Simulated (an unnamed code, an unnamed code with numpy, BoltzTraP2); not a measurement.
**CdGeS2 (invented, CuAu-ordered zincblende type): deformation potentials from strained cells**

Aim: how do the band edges of CdGeS2 (invented, CuAu-ordered zincblende type) move and split under small strains? The cell was relaxed beforehand at this level; its volume lies 22.0 % over that of the starting entry.

Calculated with the unnamed code; DFT PBEsol, scalar-relativistic, plane waves, PAW.

This is a report of a sequence of runs, with most program output left out.

## Step 1: The starting structure

Symmetry: P-4m2, No. 115, tetragonal system. Conventional cell: a = 4.214 Å, b = 4.214 Å, c = 5.853 Å, α = 90.00°, β = 90.00°, γ = 90.00°. Cd has 4 S at 2.54 Å nearest. Ge has 4 S at 2.59 Å nearest. Nearest to S lie 2 Cd at 2.54 Å and 2 Ge at 2.59 Å. Farther neighbours and most contacts between anions are not listed.

## Step 2: Tighter thresholds

The runs that follow take small differences, which need a base closer to rest than an ordinary relaxation gives.

Input file input.yaml:

```yaml
crystal:
  lattice:
    - [4.2140418264, 0.0, 0.0]
    - [0.0, 4.2140418264, 0.0]
    - [0.0, 0.0, 5.8531716067]
  atoms:
    - { symbol: Cd, position: [0.0, 0.0, 0.0] }
    - { symbol: Ge, position: [0.5, 0.5, 0.5] }
    - { symbol: S, position: [0.0, 0.5, 0.2413511936] }
    - { symbol: S, position: [0.5, 0.0, 0.7586488064] }
kpoints:
  mp_grid: { grid: [8, 8, 6] }
hamiltonian:
  xc: pbesol
scf:
  occupations: { method: gaussian, width: 0.01 }
output:
  forces: true
  stress: true
  eigenvalues: true
relax:
  adjacent_minimum: "off"
  f_tol: 0.001
  max_steps: 60
  cell: { stress_tol: 0.01 }
```

Started as:

```sh
$ dft run input.yaml --threads 2 --pin off --max-ram 5120MiB --backend cpu --events-out ev --progress --plain --runs-dir out
```

Run time: 17 s. Hardware: 2 threads of Intel Xeon Platinum 8488C (Sapphire Rapids), shared host; peak memory 0.52 GiB.

Little changed from the start: no atom moved by 0.005 Å and no cell edge by 0.1 %.

Numbers from this step:

| Item | Value |
| --- | --- |
| free energy | -14208.3508 eV |
| pressure | 0.001901 GPa |
| energy per atom | -3552.0877 eV |
| volume per atom | 25.97 Å³ |
| VBM k | -0.5, -0.5, -0.5 |
| CBM k | 0, 0, -0.5 |
| gap on the ground-state mesh | 0.1754 eV |
| direct gap on the ground-state mesh | 1.028 eV |

## Step 3: Effective masses

Central differences along 13 directions give the curvature at each extremum. Two step lengths are used, which the caption names.

Input file input.yaml:

```yaml
crystal:
  lattice:
    - [4.2126765512, 0.0, 0.0]
    - [0.0, 4.2126765512, 0.0]
    - [0.0, 0.0, 5.8524602275]
  atoms:
    - { symbol: Cd, position: [0.0, 0.0, 0.0] }
    - { symbol: Ge, position: [0.5, 0.5, 0.5] }
    - { symbol: S, position: [0.0, 0.5, 0.2414390159] }
    - { symbol: S, position: [0.5, 0.0, 0.7585609841] }
kpoints:
  mp_grid: { grid: [8, 8, 6] }
hamiltonian:
  xc: pbesol
scf:
  occupations: { method: gaussian, width: 0.01 }
  n_extra_bands: 10
output:
  eigenvalues: true
  eigenstates:
    kpoints:
      - [0.0, 0.0, -0.5]
      - [0.005363746, 0.0, -0.5]
      - [0.0, 0.005363746, -0.5]
      - [0.0, 0.0, -0.492548416]
      - [0.003792741, 0.003792741, -0.5]
      - [0.003792741, -0.003792741, -0.5]
      - [0.003792741, 0.0, -0.494730935]
      - [0.003792741, 0.0, -0.505269065]
      [... 257 more points cut here ...]
checkpoint:
  read: start.run
  write: ck
  compress: false
  write_wavefunctions: false
  write_every: 100000
```

The job ended after 21 s (2 threads; peak memory 0.72 GiB).

This step gave:

| Item | Value |
| --- | --- |
| gap | 0.1754 eV |
| least direct gap at the extrema | 1.028 eV |

Principal masses from central differences at 0.008 and 0.03 1/Å; none where several bands meet, where no mass tensor could be fitted or where the gap at the point is too small for a parabola. Band extrema:

```
      band          point      k1    k2    k3  valleys in the zone  degeneracy  E - E_VBM (eV)  direct gap there (eV)  m1 (m_e)  m2 (m_e)  m3 (m_e)  DOS mass of one valley (m_e)  conductivity mass (m_e)  non-parabolicity (1/eV)
conduction              Z       0     0  -0.5                    1           1          0.1754                  1.028     0.435     0.435      1.18                         0.607                    0.551                        -
conduction              Γ       0     0     0                    1           1          0.2444                  2.366     0.365     0.365      3.16                         0.749                    0.518                        -
conduction              M    -0.5  -0.5     0                    1           2          0.5611                  1.321         -         -         -                             -                        -                        -
   valence              A    -0.5  -0.5  -0.5                    1           1               0                  2.231     0.543     0.848     0.848                         0.731                    0.714                        -
   valence  (0.23,-0.5,0)  0.2258  -0.5     0                    4           1         -0.4096                   1.75     0.476     0.639      9.95                          1.45                    0.796                        -
```

The refined gap is 0.175 eV, within a few meV of the value on the ground-state mesh.

## Step 4: Strained cell: uniform, +0.5 %

Uniform scaling of the cell gives the volume potentials and the stiffness against it.

The cell differs from the one that the last finished run ended in (a 4.213 → 4.234 Å, b 4.213 → 4.234 Å, c 5.852 → 5.882 Å).

Input file input.yaml:

```yaml
crystal:
  lattice:
    - [4.233739934, 0.0, 0.0]
    - [0.0, 4.233739934, 0.0]
    - [0.0, 0.0, 5.8817225287]
  atoms:
    - { symbol: Cd, position: [0.0, 0.0, 0.0] }
    - { symbol: Ge, position: [0.5, 0.5, 0.5] }
    - { symbol: S, position: [0.0, 0.5, 0.2414390159] }
    - { symbol: S, position: [0.5, 0.0, 0.7585609841] }
kpoints:
  mp_grid: { grid: [8, 8, 6] }
hamiltonian:
  xc: pbesol
scf:
  occupations: { method: gaussian, width: 0.01 }
  n_extra_bands: 8
output:
  forces: true
  stress: true
  eigenvalues: true
  eigenstates:
    kpoints: [[0.0, 0.0, 0.5], [0.0, 0.0, 0.0], [0.5, 0.5, 0.0], [0.5, 0.5, 0.5]]
  write_potential: true
  volumetric_format: npy
relax:
  adjacent_minimum: "off"
  f_tol: 0.002
  max_steps: 30
```

Run time: 16 s. Hardware: 2 threads; peak memory 0.54 GiB.

No atom moved by 0.005 Å in the relaxation.

From the run's Fermi level; bands 1 to 23 are filled. Levels at the listed points:

| k1 | k2 | k3 | band 21 (eV) | band 22 (eV) | band 23 (eV) | band 24 (eV) | band 25 (eV) | band 26 (eV) |
| --- | --- | --- | --- | --- | --- | --- | --- | --- |
| 0 | 0 | 0.5 | -2.868 | -2.868 | -0.9394 | 0.1119 | 2.061 | 2.434 |
| 0 | 0 | 0 | -2.224 | -2.175 | -2.175 | 0.1988 | 1.032 | 2.229 |
| 0.5 | 0.5 | 0 | -3.95 | -3.38 | -0.8513 | 0.5119 | 0.5119 | 2.304 |
| 0.5 | 0.5 | 0.5 | -4.312 | -3.967 | -0.1119 | 2.143 | 2.143 | 3.707 |

The pressure is -0.76 GPa.

## Step 5: Strained cell: uniform, -0.5 %

The same strain reversed: the difference of the two runs gives the linear term.

The cell differs from the one that the last finished run ended in (a 4.234 → 4.192 Å, b 4.234 → 4.192 Å, c 5.882 → 5.823 Å).

input.yaml: that of step 4 with these lines changed.

```diff
@@ -2,5 +2,5 @@
   lattice:
-    - [4.233739934, 0.0, 0.0]
-    - [0.0, 4.233739934, 0.0]
-    - [0.0, 0.0, 5.8817225287]
+    - [4.1916131685, 0.0, 0.0]
+    - [0.0, 4.1916131685, 0.0]
+    - [0.0, 0.0, 5.8231979264]
   atoms:
```

Wall time 16 s (2 threads); peak memory 0.53 GiB.

No atom moved by 0.005 Å in the relaxation.

From the run's Fermi level; bands 1 to 23 are filled. Levels at the listed points:

| k1 | k2 | k3 | band 21 (eV) | band 22 (eV) | band 23 (eV) | band 24 (eV) | band 25 (eV) | band 26 (eV) |
| --- | --- | --- | --- | --- | --- | --- | --- | --- |
| 0 | 0 | 0.5 | -2.97 | -2.97 | -0.9402 | 0.0624 | 2.106 | 2.366 |
| 0 | 0 | 0 | -2.292 | -2.244 | -2.244 | 0.1137 | 1.019 | 2.222 |
| 0.5 | 0.5 | 0 | -4.101 | -3.511 | -0.8446 | 0.4338 | 0.4338 | 2.26 |
| 0.5 | 0.5 | 0.5 | -4.487 | -4.135 | -0.0624 | 2.142 | 2.142 | 3.789 |

The pressure is 0.82 GPa.

## Step 6: Strained cell: along x, +0.5 %

A stretch along x gives the potentials and stresses for that axis.

The cell differs from the one that the last finished run ended in (a 4.192 → 4.234 Å, b 4.192 → 4.213 Å, c 5.823 → 5.852 Å).

input.yaml: that of step 5 with these lines changed.

```diff
@@ -2,5 +2,5 @@
   lattice:
-    - [4.1916131685, 0.0, 0.0]
-    - [0.0, 4.1916131685, 0.0]
-    - [0.0, 0.0, 5.8231979264]
+    - [4.233739934, 0.0, 0.0]
+    - [0.0, 4.2126765512, 0.0]
+    - [0.0, 0.0, 5.8524602275]
   atoms:
```

Wall time 38 s (2 threads); peak memory 0.61 GiB.

No atom moved by 0.005 Å in the relaxation.

From the run's Fermi level; bands 1 to 23 are filled. Levels at the listed points:

```
 k1   k2   k3  band 21 (eV)  band 22 (eV)  band 23 (eV)  band 24 (eV)  band 25 (eV)  band 26 (eV)
  0    0  0.5        -2.928        -2.891       -0.9481        0.0909         2.064         2.408
  0    0    0        -2.245        -2.217        -2.193        0.1609         1.015         2.215
0.5  0.5    0        -3.994        -3.421       -0.8469        0.4785        0.4938         2.293
0.5  0.5  0.5        -4.368        -4.025       -0.0909         2.136         2.161         3.734
```

## Step 7: Strained cell: along x, -0.5 %

The cell differs from the one that the last finished run ended in (a 4.234 → 4.192 Å).

input.yaml: that of step 6 with these lines changed.

```diff
@@ -2,3 +2,3 @@
   lattice:
-    - [4.233739934, 0.0, 0.0]
+    - [4.1916131685, 0.0, 0.0]
     - [0.0, 4.2126765512, 0.0]
```

Elapsed: 32 s, on 2 threads; peak memory 0.61 GiB.

No atom moved by 0.005 Å in the relaxation.

From the run's Fermi level; bands 1 to 23 are filled. Levels at the listed points:

```csv
k1,k2,k3,band 21 (eV),band 22 (eV),band 23 (eV),band 24 (eV),band 25 (eV),band 26 (eV)
0,0,0.5,-2.946,-2.909,-0.9335,0.0852,2.097,2.396
0,0,0,-2.272,-2.227,-2.202,0.1512,1.037,2.213
0.5,0.5,0,-4.043,-3.469,-0.8497,0.4516,0.468,2.271
0.5,0.5,0.5,-4.42,-4.076,-0.0852,2.123,2.15,3.761
```

## Step 8: Strained cell: along z, +0.5 %

A stretch along z gives the potentials and stresses for that axis.

The cell differs from the one that the last finished run ended in (a 4.192 → 4.213 Å, c 5.852 → 5.882 Å).

input.yaml: that of step 7 with these lines changed.

```diff
@@ -2,5 +2,5 @@
   lattice:
-    - [4.1916131685, 0.0, 0.0]
+    - [4.2126765512, 0.0, 0.0]
     - [0.0, 4.2126765512, 0.0]
-    - [0.0, 0.0, 5.8524602275]
+    - [0.0, 0.0, 5.8817225287]
   atoms:
```

The job ended after 11 s (2 threads; peak memory 0.53 GiB; 22 s of CPU time).

From the run's Fermi level; bands 1 to 23 are filled. Levels at the listed points:

```csv
k1,k2,k3,band 21 (eV),band 22 (eV),band 23 (eV),band 24 (eV),band 25 (eV),band 26 (eV)
0,0,0.5,-2.886,-2.886,-0.925,0.1068,2.095,2.421
0,0,0,-2.251,-2.185,-2.185,0.1897,1.055,2.227
0.5,0.5,0,-3.998,-3.427,-0.8542,0.486,0.486,2.283
0.5,0.5,0.5,-4.363,-4.018,-0.1068,2.131,2.131,3.734
```

## Step 9: Strained cell: along z, -0.5 %

The opposite sign, so that central differences cancel the even orders.

The cell differs from the one that the last finished run ended in (c 5.882 → 5.823 Å).

input.yaml: that of step 8 with these lines changed.

```diff
@@ -4,3 +4,3 @@
     - [0.0, 4.2126765512, 0.0]
-    - [0.0, 0.0, 5.8817225287]
+    - [0.0, 0.0, 5.8231979264]
   atoms:
```

It took 12 s on 2 threads; peak memory 0.53 GiB.

From the run's Fermi level; bands 1 to 23 are filled. Levels at the listed points:

```
 k1   k2   k3  band 21 (eV)  band 22 (eV)  band 23 (eV)  band 24 (eV)  band 25 (eV)  band 26 (eV)
  0    0  0.5        -2.951        -2.951       -0.9555        0.0685         2.072         2.379
  0    0    0        -2.265        -2.235        -2.235        0.1237        0.9966         2.224
0.5  0.5    0        -4.051        -3.463       -0.8419        0.4606        0.4606         2.282
0.5  0.5  0.5        -4.435        -4.083       -0.0685         2.155         2.155         3.762
```

## Step 10: Deformation potentials

Levels of different cells share no zero. Differences between bands need none; single edges are taken against the potential at the nuclei and a deep semicore band.

This step: DFT PBEsol, scalar-relativistic, plane waves, PAW (unnamed code with numpy post-processing).

This step gave:

- modulus for uniform scaling (Voigt): 52.5 GPa
- conduction volume potential: -1.465 eV, from the deepest semicore band
- valence volume potential: -4.763 eV, from the deepest semicore band
- longitudinal constants: 62.4, 62.4, 53.3 GPa, along x, y and z of the run's Cartesian frame, ions relaxed
- effective acoustic potentials: 1.4, 6.49 eV, electrons and holes, as the scattering model takes them: the volume part, with a shear part where a uniaxial potential or b and d were obtained; below cubic symmetry the r.m.s. over the strain directions that were run, each counted once
- bulk modulus: 51.7 GPa
- volume deformation potential of the gap: 3.299 eV, dE_gap/dlnV
- pressure coefficient of the gap: -98.7 meV/GPa

Central differences at +-0.005; hydro per unit volume strain; mean over a degenerate set; potential at the nuclei: smooth potential under a Gaussian of 0.2 Å, mean over atoms; neither reference gives absolute potentials. Deformation, by row:

| strain | band | point | kx (Å⁻¹) | ky (Å⁻¹) | kz (Å⁻¹) | dE/d(strain), from the electrostatic potential at the nuclei (eV) | the same from the deepest semicore band (eV) | lowest branch less the mean (eV) | highest branch less the mean (eV) |
| --- | --- | --- | --- | --- | --- | --- | --- | --- | --- |
| hydro | conduction | Z | 0 | 0 | -0.537 | -0.742 | -1.465 | - | - |
| hydro | conduction | Γ | 0 | 0 | 0 | 0.446 | -0.277 | - | - |
| hydro | conduction | M | -0.746 | -0.746 | 0 | 0.21 | -0.512 | 0 | 0 |
| hydro | valence | A | -0.746 | -0.746 | -0.537 | -4.041 | -4.763 | - | - |
| xx | conduction | Z | 0 | 0 | -0.537 | -1.143 | -1.644 | - | - |
| xx | conduction | Γ | 0 | 0 | 0 | -0.743 | -1.244 | - | - |
| xx | conduction | M | -0.746 | -0.746 | 0 | 0.927 | 0.426 | -1.583 | 1.583 |
| xx | valence | A | -0.746 | -0.746 | -0.537 | -2.276 | -2.777 | - | - |
| zz | conduction | Z | 0 | 0 | -0.537 | 0.062 | -1.106 | - | - |
| zz | conduction | Γ | 0 | 0 | 0 | 2.848 | 1.68 | - | - |
| zz | conduction | M | -0.746 | -0.746 | 0 | -1.218 | -2.386 | 0 | 0 |
| zz | valence | A | -0.746 | -0.746 | -0.537 | -7.582 | -8.75 | - | - |

One per cent more volume, by uniform scaling, moves the gap of 0.18 eV by +33 meV.

## Step 11: Outcome

```
modulus for uniform scaling (Voigt)     : 52.5 GPa
conduction volume potential             : -1.465 eV, from the deepest semicore band
valence volume potential                : -4.763 eV, from the deepest semicore band
longitudinal constants                  : 62.4, 62.4, 53.3 GPa, along x, y and z of the run's Cartesian frame, ions relaxed
effective acoustic potentials           : 1.4, 6.49 eV, electrons and holes, as the scattering model takes them: the volume part, with a shear part where a uniaxial potential or b and d were obtained; below cubic symmetry the r.m.s. over the strain directions that were run, each counted once
bulk modulus                            : 51.7 GPa
volume deformation potential of the gap : 3.299 eV, dE_gap/dlnV
pressure coefficient of the gap         : -98.7 meV/GPa
```

In words: The gap changes by 3.30 eV per unit of uniform volume strain, and by -99 meV per GPa of hydrostatic pressure. Uniform shrinking of the cell narrows the gap. Pressure strains the axes unevenly, so the pressure coefficient follows from the strain along each axis and is not the volume potential over the bulk modulus. Differences between bands need no reference. Shifts of a single edge depend on the reference, and neither one used here is absolute. Spin–orbit coupling is left out, which can shift and split bands of the heavier elements. The structure was built on a prototype and is not known to exist; its stability against other structures was not tested. Below cubic symmetry pressure strains the axes unequally, so the pressure coefficient is built from the potentials along the axes and differs from −a/B.

[Launcher and loader lines and one remark on files are left out of these logs.]

[Logs are printed without paths, hosts, clocks, repeated set-up lines and the standing remarks that a program may print on its own settings, such as how far it seeks lower states.]

[Hosts, paths, dates, database ids (printed as entryN), source tags and the programs' standing remarks are cut or masked in the printed files.]
